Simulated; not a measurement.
# Alpha-Ga2Se3 ferroelectric layer bilayer (AB) in a perpendicular field, part 2 of 4

Wanted: the out-of-plane response of the alpha-Ga2Se3 ferroelectric layer bilayer (AB). A positive field points along +c.

Plane-wave DFT, PBE-D4, built-in PAW (the session's first sound run).

So far. Step 2 (Relaxation): The lattice constant a goes from 3.840 to 3.780 Å.

### 3. Atoms held, field 0, start network

A sawtooth potential applies the field, turning back in the middle of the vacuum. With the dipole correction the typed value is the field outside the slab. The induced dipole is small, so the SCF threshold is tight.

The cell differs from the one that the last finished run ended in (c 63.440 → 33.740 Å).

File input.yaml:

```yaml
crystal:
  lattice:
    - [3.7800493478, 0.0, 0.0]
    - [-1.8900246739, 3.2736187628, 0.0]
    - [0.0, 0.0, 33.739620575]
  atoms:
    - { symbol: Se, position: [0.0, 0.0, 0.2667487022] }
    - { symbol: Ga, position: [0.3333333333, 0.6666666667, 0.3009898397] }
    - { symbol: Se, position: [0.3333333333, 0.6666666667, 0.3703019205] }
    - { symbol: Ga, position: [0.6666666667, 0.3333333333, 0.4171684809] }
    - { symbol: Se, position: [0.0, 0.0, 0.4544150805] }
    - { symbol: Se, position: [0.6666666667, 0.3333333333, 0.5455620282] }
    - { symbol: Ga, position: [0.0, 0.0, 0.5796085043] }
    - { symbol: Se, position: [0.0, 0.0, 0.648969191] }
    - { symbol: Ga, position: [0.3333333333, 0.6666666667, 0.6959182855] }
    - { symbol: Se, position: [0.6666666667, 0.3333333333, 0.7332512978] }
kpoints:
  mp_grid: { grid: [12, 12, 1] }
  band_path:
    path: [[0, 0, 0], [0.5, 0, 0], [0.33333333, 0.33333333, 0], [0, 0, 0]]
    npoints: 16
hamiltonian:
  xc: pbe
  dispersion: d4
scf:
  occupations: { method: fermi_dirac, width: 0.02585 }
  convergence: { dr2_threshold: 1.0e-10 }
efield:
  axis: 3
  dipole_correction: true
  ramp_position: 0.97
  ramp_width: 0.06
  amplitude: 0
output:
  dos: { projected: true, e_range: [-6, 5] }
  bader: true
  write_potential: true
  write_density: true
  volumetric_format: npy
  elf: true
```

On the command line:

```
dft run input.yaml --threads 4 --pin off --max-ram 12288MiB --backend cpu --events-out ev --progress --plain --runs-dir out
```

Numbers of over 12 decimals in the logs are rounded to 6 here.

What it wrote:

```text
[...]
Crystal: 10 atoms, lattice volume = 417.509 Å³
Basis set: ecut = 420 eV, 8201 PW (Γ)
Bands: 89, of which v1, the nominal top of the filled ones, is band 74 counted from 1 (73 counted from 0)
Symmetry: 6 space group operations
[...]
k-points: 19 of 144 (time reversal used)
[...]
SCF iter   1: F=—  HF=-47955.310282 eV  |F-HF|=—  |Δ(HF+E_count)|=         —  Δρ=1.78e-3  dr2=3.19e-1  ethr=1.77e-3  p=-0.028 e·Å  D=-1.20e-2 V/Å  ΔV_dip=0.40 eV  dr2_dipole=2.96e-1  V_vac-E_F(+/−)=5.22/4.81 eV  ⟨swp⟩=6.9  Hψ=6413  notcnv=0  defer=27
efield: sawtooth ramp at fractional position 0.9700 (set: `efield.ramp_position`, or a place that a band, a saddle search or an elastic batch's reference lends), width 0.0600; the density the first Hamiltonian is built on has a dipole p = -0.028 e·Å; the dipole correction subtracts the counter field D = -1.20e-2 V/Å, which shifts the + side's vacuum level by +0.40 eV against the − side's; the planar-averaged density in the ramp window peaks in size at 1.1e-5 e/Å³
[...]
SCF iter   2: F=—  HF=-47955.873539 eV  |F-HF|=—  |Δ(HF+E_count)|=   5.63e-1  Δρ=1.43e-2  dr2=5.37e1  ethr=2.16e-4  p=-0.279 e·Å  D=-1.21e-1 V/Å  ΔV_dip=4.08 eV  dr2_dipole=4.48e1  V_vac-E_F(+/−)=6.68/2.60 eV  ⟨swp⟩=3.0  Hψ=2326  notcnv=0  defer=178  recentre
[...]
SCF iter  21: F=-47955.242126 eV  HF=-47955.242126 eV  |F-HF|=2.26e-10  |Δ(HF+E_count)|=  2.91e-11  Δρ=2.76e-8  dr2=1.37e-11  ethr=1.00e-12  p=-0.147 e·Å  D=-6.35e-2 V/Å  ΔV_dip=2.14 eV  dr2_dipole=7.41e-12  V_vac-E_F(+/−)=5.93/3.78 eV  ⟨swp⟩=12.2  Hψ=6131  notcnv=0
SCF 1 converged in 21 iterations: F = -47955.242126 eV  dr2 = 1.37e-11
[...]
NSCF: frozen V_eff on 49 k-points
efield: sawtooth ramp at fractional position 0.9700 (kept from the solve that this one continues, or follows in the run), width 0.0600; the density the first Hamiltonian is built on has a dipole p = -0.147 e·Å; the dipole correction subtracts the counter field D = -6.35e-2 V/Å, which shifts the + side's vacuum level by +2.14 eV against the − side's; the planar-averaged density in the ramp window peaks in size at 8.3e-6 e/Å³
[...]
SCF converged after 21 iterations
Free energy (F): -47955.242126 eV
[...]
Internal energy: -47955.240962 eV  (E = F + TS)
E sigma→0 (E₀):  -47955.241544 eV
Entropy (-TS):   -0.001164 eV (-0.116 meV/atom)
Fermi energy:    2.470043 eV
Dipole field:    D = -0.063523 V/Å  (p = -0.146566 e·Å, saw-weighted, corrected)
Work function:   Φ+ = 5.9276 eV   Φ− = 3.7843 eV
Levels:          The Fermi level and band energies are counted from a zero that moves with the ramp; work functions are not
[...]
--- Band table (eV; the first three rows and the last of 19) ---
  k-point 0: bands = [... 70 lower, 2.0622, 2.0622, 2.1931, 2.1931, 2.5053, 3.2996, 4.0273, 4.4865, ... 11 higher]
  k-point 1: bands = [... 70 lower, 1.4354, 1.7514, 1.9696, 2.3536, 2.9577, 3.7841, 4.2876, 4.8987, ... 11 higher]
  k-point 2: bands = [... 70 lower, 1.3115, 1.3933, 1.4596, 2.3976, 3.4398, 4.1677, 4.4556, 5.1028, ... 11 higher]
  k-point 18: bands = [... 70 lower, -0.1284, 0.2837, 0.8339, 1.8307, 3.3839, 3.8770, 4.3534, 4.9440, ... 11 higher]
--- Bader charges: 10 sites ---
  site symbol  charge [e]  shift [e]
     0     Se     -0.6601     0.0007
     1     Ga      0.9488     0.0014
     2     Se     -0.7098     0.0003
     3     Ga      1.0273     0.0003
     4     Se     -0.6146     0.0001
     5     Se     -0.6508     0.0007
     6     Ga      0.9474     0.0014
     7     Se     -0.7086     0.0003
     8     Ga      1.0294     0.0003
     9     Se     -0.6090     0.0001
  estimated error of the sums over rays = 4.0e-4 e
```

It took 59 s on 4 threads of Intel Xeon Platinum 8488C (Sapphire Rapids), shared host; peak memory 2 GiB; 3.9 min of CPU time.

This step gave:

- energy at zero smearing: -47955.2415 eV
- dipole along the normal: -0.1466 e·Å
- gap along the path: 0.1053 eV
- smallest direct gap along the path: 0.3122 eV
- step between the vacuum levels: 2.143 eV
- ionisation energy, upper face: 5.998 eV
- electron affinity, upper face: 5.892 eV
- ionisation energy, lower face: 3.854 eV
- gap, the smaller of path and mesh: 0.1053 eV

Running mean over a fixed 2.7 Å (it still follows the layers) of the planar mean; the ramp of the sawtooth is left out. Electron's electrostatic potential energy less the Fermi level against z:

```tsv
z (Å)	electron's electrostatic potential energy less the Fermi level (eV)
4	3.78
5	3.78
6	3.74
7	3.00
8	-0.0827
9	-4.03
10	-4.64
11	-2.76
12	-1.75
13	-3.42
14	-4.55
15	-3.71
16	-0.408
17	0.802
18	-1.72
19	-4.17
20	-2.53
21	-0.925
22	-1.50
23	-3.32
24	-3.36
25	-0.732
26	3.08
27	5.58
28	5.91
29	5.93
30	5.93
```

The density of states has structure finer than the step of the table below, so its rows give means over 0.2 eV, whole bins alone (the curve runs from -6 to 2.02 eV). Peaks (eV: height): -4.29: 8.34, -3.82: 9.47, -3.57: 15.4, -2.97: 8.39, -2.50: 9.01, -1.64: 8.33, -1.18: 16.6.

Density of states against energy, zero at the Fermi level of the run, which the smearing sets inside the gap; means over each step:

```tsv
energy (eV)	density of states (states/eV a cell)
-5.8	1.24
-5.6	1.45
-5.4	3.51
-5.2	5.77
-5.0	3.07
-4.8	4.26
-4.6	4.57
-4.4	4.81
-4.2	7.17
-4.0	5.65
-3.8	6.92
-3.6	7.94
-3.4	6.81
-3.2	6.07
-3.0	6.71
-2.8	6.62
-2.6	7.13
-2.4	6.14
-2.2	6.29
-2.0	5.33
-1.8	4.89
-1.6	6.92
-1.4	5.79
-1.2	7.65
-1.0	2.37
-0.8	2.44
-0.6	4.22
-0.4	3.05
-0.2	1.87
0.0	0.0829
0.2	0.835
0.4	1.25
0.6	1.82
0.8	2.99
1.0	4.92
1.2	2.59
1.4	3.83
1.6	3.67
1.8	5.03
```

Projected DOS per atom over height of the atomic layer and energy from the Fermi level. Layers: Se Ga Se Ga Se Se Ga Se Ga Se from below.

Ten even steps from '0' (0.00 states/eV) to '9' (2.09 states/eV), each cell a mean:
```
1211124132
2311101011
3413200000
2312100000
0101100000
0000000000
0000000705
0000000607
0020210419
0080720315
0040630314
1031641424
2041571423
4041472212
6142341111
8131342312
7221252311
3111142422
5231210000
5342200000
2131100000
0000000010
```
Columns: height of the atomic layer (Å) from 9 to 24.7 (not evenly spaced); rows upwards: energy from the Fermi level (eV) from -5.96 to 1.96.

Electronic bands along the path, in eV, zero at the Fermi level of the run, which the smearing sets inside the gap:

```tsv
point	band 71	band 72	band 73	band 74	band 75	band 76	band 77	band 78
Γ	-0.41	-0.41	-0.28	-0.28	0.04	0.83	1.56	2.02
halfway	-1.56	-1.15	-1.15	-0.14	0.78	1.42	1.79	2.35
M	-2.18	-1.39	-1.14	-0.38	0.07	0.50	1.09	1.51
halfway	-2.51	-1.73	-1.53	-0.67	0.78	1.18	1.78	2.22
K	-2.60	-2.19	-1.64	-0.64	0.91	1.41	1.88	2.47
halfway	-1.68	-1.35	-0.99	-0.76	1.19	1.90	2.21	2.83
Γ	-0.41	-0.41	-0.28	-0.28	0.04	0.83	1.56	2.02
```

Electrostatic potential energy in the ca plane at fractional y = 0.000, with atoms of Se and Ga within 0.2 Å of it. With pseudopotentials it is smooth inside the atoms' cores, unlike the true potential.

Values in eV, 6 rows by 16 columns, each cell a mean:
```
  7   7   7   7   7   7  -2 -12  -8   5   6   6   3 -12 -10   6
  7   7   7   7   7   7   4  -5   0   4   5   4   3  -3   0   6
  7   7   7   7   7   7   6   4  -1   2   2   1  -1   3   6   6
  7   7   7   7   7   7   6   3   0   2   3   2   0   2   5   6
  7   7   7   7   7   7   3 -11  -2   5   6   5   3  -8  -4   6
  7   7   7   7   7   7  -3  -9  -8   5   6   6   2 -11 -10   5
```
Columns run along c (16.0 Å, from fractional 0.05 to 0.52 of the cell; values clipped at the 3rd and 97th percentile), rows up along a (3.8 Å). Atoms in or near the plane, at fractional coordinates: Se at (0.27, 0.00), Se at (0.45, 0.00).

ELF in the ca plane at fractional y = 0.000, with atoms of Se and Ga within 0.2 Å of it. It is the smooth field of the valence electrons, not physical close to the nuclei.

Ten even steps from '0' (0.00) to '9' (0.88), each cell a mean:
```
00000000000001368998447762000000014774489840
00000000000000247899888752001221114788899720
00000000000000024678887642123565323578887301
00000000000000001234454322236788532345442002
00000000000000000000122222346898632222100014
00000000000000000012233222346888632233221003
00000000000000012456776532235676422467765101
00000000000000136888888742112343113688888510
00000000000001258999668752000000014786689830
00000000000001368998226762000000015772279940
```
Columns run along c (16.0 Å, from fractional 0.05 to 0.52 of the cell), rows up along a (3.8 Å). Atoms in or near the plane, at fractional coordinates: Se at (0.27, 0.00), Se at (0.45, 0.00).

Valence density in the ca plane at fractional y = 0.000, with atoms of Se and Ga within 0.2 Å of it. It is the smooth field of the valence electrons, not physical close to the nuclei.

Ten steps, logarithmic in the rise over the least value, from '0' (0 e/Å³) to '9' (31 e/Å³), each cell a mean:
```
00000000000000000125885210000000001248862100
00000000000000000012442110000000000124431000
00000000000000000001121100000000000112210000
00000000000000000000011100000111111111000000
00000000000000000000000110001111111100000000
00000000000000000000001100001111111100000000
00000000000000000001111100000111100111110000
00000000000000000012222100000000000122321000
00000000000000000024664210000000000136642100
00000000000000000126996210000000001259963100
```
Columns run along c (16.0 Å, from fractional 0.05 to 0.52 of the cell), rows up along a (3.8 Å). Atoms in or near the plane, at fractional coordinates: Se at (0.27, 0.00), Se at (0.45, 0.00).

The gap is 0.11 eV, with the valence edge 6.00 eV and the conduction edge 5.89 eV under the upper vacuum level.

### 4. Atoms held, field 0.03 V/Å

input.yaml: that of step 3 with these lines changed.

```diff
@@ -32,6 +32,4 @@
   ramp_width: 0.06
-  amplitude: 0
+  amplitude: 0.03
 output:
-  dos: { projected: true, e_range: [-6, 5] }
-  bader: true
   write_potential: true
@@ -39,2 +37 @@
   volumetric_format: npy
-  elf: true
```

What it wrote:

```text
[...]
Crystal: 10 atoms, lattice volume = 417.509 Å³
Basis set: ecut = 420 eV, 8201 PW (Γ)
Bands: 89, of which v1, the nominal top of the filled ones, is band 74 counted from 1 (73 counted from 0)
Symmetry: 6 space group operations
[...]
k-points: 19 of 144 (time reversal used)
[...]
k-point 0: bands = [... 70 lower, 2.0687, 2.0687, 2.1995, 2.1995, 2.4967, 3.2988, 4.0285, 4.4946, ... 11 higher]
  k-point 1: bands = [... 70 lower, 1.4432, 1.7580, 1.9760, 2.3600, 2.9485, 3.7829, 4.2892, 4.9063, ... 11 higher]
  k-point 2: bands = [... 70 lower, 1.3174, 1.3898, 1.4679, 2.4039, 3.4313, 4.1619, 4.4607, 5.0972, ... 11 higher]
  k-point 18: bands = [... 70 lower, -0.1242, 0.2894, 0.8313, 1.8392, 3.3782, 3.8692, 4.3588, 4.9485, ... 11 higher]
[key lines of the parts left out:]
SCF converged after 21 iterations
Free energy (F): -47955.238265 eV
Fermi energy:    2.470331 eV
Dipole field:    D = -0.048032 V/Å  (p = -0.110825 e·Å, saw-weighted, corrected)
```

It took 39 s on 4 threads; peak memory 1.8 GiB; 2.6 min of CPU time.

The dipole is -0.111 e·Å, 0.0357 e·Å from its value without field, and the gap 0.090 eV.

### 5. Atoms held, field -0.03 V/Å

input.yaml: that of step 4 with these lines changed.

```diff
@@ -32,3 +32,3 @@
   ramp_width: 0.06
-  amplitude: 0.03
+  amplitude: -0.03
 output:
```

What it wrote:

```text
[...]
Crystal: 10 atoms, lattice volume = 417.509 Å³
Basis set: ecut = 420 eV, 8201 PW (Γ)
Bands: 89, of which v1, the nominal top of the filled ones, is band 74 counted from 1 (73 counted from 0)
Symmetry: 6 space group operations
[...]
k-points: 19 of 144 (time reversal used)
[...]
k-point 0: bands = [... 70 lower, 2.0545, 2.0545, 2.1856, 2.1856, 2.5146, 3.3004, 4.0260, 4.4774, ... 11 higher]
  k-point 1: bands = [... 70 lower, 1.4265, 1.7437, 1.9622, 2.3461, 2.9677, 3.7854, 4.2859, 4.8902, ... 11 higher]
  k-point 2: bands = [... 70 lower, 1.3043, 1.3975, 1.4502, 2.3901, 3.4491, 4.1742, 4.4498, 5.1072, ... 11 higher]
  k-point 18: bands = [... 70 lower, -0.1334, 0.2771, 0.8370, 1.8211, 3.3903, 3.8855, 4.3471, 4.9386, ... 11 higher]
[key lines of the parts left out:]
SCF converged after 21 iterations
Free energy (F): -47955.247057 eV
Fermi energy:    2.469555 eV
Dipole field:    D = -0.078955 V/Å  (p = -0.182172 e·Å, saw-weighted, corrected)
```

Wall time 39 s (4 threads); peak memory 1.8 GiB.

The dipole is -0.182 e·Å, -0.0356 e·Å from its value without field, and the gap 0.122 eV.

### 6. Single point, field 0.15 V/Å

input.yaml: that of step 5 with these lines changed.

```diff
@@ -30,5 +30,5 @@
   dipole_correction: true
-  ramp_position: 0.97
-  ramp_width: 0.06
-  amplitude: -0.03
+  ramp_position: 0.9674
+  ramp_width: 0.0652
+  amplitude: 0.15
 output:
```

What it wrote:

```text
[...]
Crystal: 10 atoms, lattice volume = 417.509 Å³
Basis set: ecut = 420 eV, 8201 PW (Γ)
Bands: 89, of which v1, the nominal top of the filled ones, is band 74 counted from 1 (73 counted from 0)
Symmetry: 6 space group operations
[...]
k-points: 19 of 144 (time reversal used)
[...]
k-point 0: bands = [... 70 lower, 2.0871, 2.0871, 2.2183, 2.2183, 2.4663, 3.2960, 4.0326, 4.5205, ... 11 higher]
  k-point 1: bands = [... 70 lower, 1.4676, 1.7768, 1.9944, 2.3783, 2.9161, 3.7784, 4.2946, 4.9299, ... 11 higher]
  k-point 2: bands = [... 70 lower, 1.3331, 1.3808, 1.4940, 2.4219, 3.4018, 4.1423, 4.4761, 5.0653, ... 11 higher]
  k-point 18: bands = [... 70 lower, -0.1113, 0.3064, 0.8233, 1.8663, 3.3595, 3.8423, 4.3751, 4.9618, ... 11 higher]
[key lines of the parts left out:]
SCF converged after 22 iterations
Free energy (F): -47955.233594 eV
Fermi energy:    2.470554 eV
Dipole field:    D = 0.014367 V/Å  (p = 0.033149 e·Å, saw-weighted, corrected)
```

Run time: 40 s. Hardware: 4 threads; peak memory 1.8 GiB; 2.6 min of CPU time.

The dipole is 0.0331 e·Å, 0.180 e·Å from its value without field, and the gap 0.042 eV.

### 7. Atoms held, field 0.25 V/Å

input.yaml: that of step 6 with these lines changed.

```diff
@@ -32,3 +32,3 @@
   ramp_width: 0.0652
-  amplitude: 0.15
+  amplitude: 0.25
 output:
```

What it wrote:

```text
[...]
Crystal: 10 atoms, lattice volume = 417.509 Å³
Basis set: ecut = 420 eV, 8201 PW (Γ)
Bands: 89, of which v1, the nominal top of the filled ones, is band 74 counted from 1 (73 counted from 0)
Symmetry: 6 space group operations
[...]
k-points: 19 of 144 (time reversal used)
[...]
k-point 0: bands = [... 70 lower, 2.0974, 2.0974, 2.2299, 2.2299, 2.4424, 3.2937, 4.0354, 4.5380, ... 11 higher]
  k-point 1: bands = [... 70 lower, 1.4835, 1.7879, 2.0054, 2.3891, 2.8905, 3.7747, 4.2985, 4.9454, ... 11 higher]
  k-point 2: bands = [... 70 lower, 1.3396, 1.3778, 1.5115, 2.4326, 3.3789, 4.1276, 4.4859, 5.0211, ... 11 higher]
  k-point 18: bands = [... 70 lower, -0.1033, 0.3169, 0.8181, 1.8845, 3.3463, 3.8220, 4.3853, 4.9699, ... 11 higher]
[key lines of the parts left out:]
SCF converged after 22 iterations
Free energy (F): -47955.242933 eV
Fermi energy:    2.470804 eV
Dipole field:    D = 0.066603 V/Å  (p = 0.153673 e·Å, saw-weighted, corrected)
```

Run time: 42 s. Hardware: 4 threads; peak memory 1.8 GiB.

The dipole is 0.154 e·Å, 0.300 e·Å from its value without field.

### 8. Single point, field -0.25 V/Å

input.yaml: that of step 7 with these lines changed.

```diff
@@ -32,4 +32,6 @@
   ramp_width: 0.0652
-  amplitude: 0.25
+  amplitude: -0.25
 output:
+  dos: { projected: true, e_range: [-6, 5] }
+  bader: true
   write_potential: true
@@ -37 +39,2 @@
   volumetric_format: npy
+  elf: true
```

What it wrote:

```text
[...]
Crystal: 10 atoms, lattice volume = 417.509 Å³
Basis set: ecut = 420 eV, 8201 PW (Γ)
Bands: 89, of which v1, the nominal top of the filled ones, is band 74 counted from 1 (73 counted from 0)
Symmetry: 6 space group operations
[...]
k-points: 19 of 144 (time reversal used)
[...]
--- Bader charges: 10 sites ---
  site symbol  charge [e]  shift [e]
     0     Se     -0.6456     0.0007
     1     Ga      0.9504     0.0014
     2     Se     -0.7119     0.0003
     3     Ga      1.0301     0.0003
     4     Se     -0.6210     0.0001
     5     Se     -0.6454     0.0007
     6     Ga      0.9483     0.0014
     7     Se     -0.7115     0.0003
     8     Ga      1.0321     0.0003
     9     Se     -0.6254     0.0001
  estimated error of the sums over rays = 4.6e-4 e
[key lines of the parts left out:]
SCF converged after 20 iterations
Free energy (F): -47955.315302 eV
Fermi energy:    2.454791 eV
Dipole field:    D = -0.189049 V/Å  (p = -0.436192 e·Å, saw-weighted, corrected)
```

Run time: 59 s. Hardware: 4 threads; peak memory 2 GiB.

The dipole is -0.436 e·Å, -0.290 e·Å from its value without field, and the gap 0.326 eV.

[end of part 2 of 4]

[Logs are printed without paths, hosts, clocks, repeated set-up lines and the standing remarks that a program may print on its own settings, such as how far it seeks lower states.]

[Hosts, paths, dates, database ids (printed as entryN), source tags and the programs' standing remarks are cut or masked in the printed files.]

[Maps of the electrostatic potential energy from the program leave out the sawtooth potential of an applied field or a dipole correction, so their vacuum need not be flat; planar profiles and work functions include it.]

[The density of states shown here was stored with 400 of the rows of the run's finer table, so its peaks can read low, often by over a quarter, or be missed, and its means over a window can be off by a tenth or more.]
